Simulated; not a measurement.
# The potential step between two gates: blue phosphorene bilayer, AB

Two oppositely charged gates put a neutral stack in a displacement field D. The voltage between them is D/ε₀ times an electrical distance, shorter than the real one because the stack screens.

**Method.** Plane waves with PAW datasets (the program's set soft_2), PBE-D3(BJ); isolated slab, charged sheets 5 Å from the outer atoms behind model barriers, atoms held. Voltages count from the uncharged case.

| run | D/ε₀ (V/nm) | step in an electron's potential, upper less lower gate (eV) |
| --- | --- | --- |
| run 1 | 0.000 | 0.000 |
| run 2 | 0.543 | 0.452 |
| run 3 | 1.086 | 0.904 |
| run 4 | 2.171 | 1.808 |
| run 5 | 4.343 | ? |

**Question.** What value belongs in the row marked “?”, and how far can the other rows tell?

A least-squares line through the 4 rows shown has slope 0.8328 and intercept −0.0002; no row lies more than 0.001 eV off it. The size of the slope, 0.833 nm, is the electrical distance; the sheets are 1.582 nm apart, and screening reaches beyond the outer atoms. At 4.343 it gives 0.8328 × 4.343 + (−0.0002) = 3.617 eV, beyond the rows fitted. Rounding and scatter of the rows alone allow about ±0.003 eV there.

The run itself gives 3.614 eV: a miss of −0.003 eV, or 0.1 % of the value. Screening stays linear to within 1 % over this range.

Caveats: The gates are model sheets, not atoms.

Measured cost of this study's runs, whether or not they are used above (PBE-D3(BJ), P, 4 atoms, cutoff 420 eV), all on 4 threads of Arm Neoverse V2, shared host:

| run | k-mesh | runs | wall time |
| --- | --- | --- | --- |
| cell relaxation | 12×12×1 | 1 | 8.2 s |
| SCF, bands and DOS | 54×54×1 | 3 | 55 to 59 s each |
| SCF and bands | 54×54×1 | 2 | 53 to 57 s each |
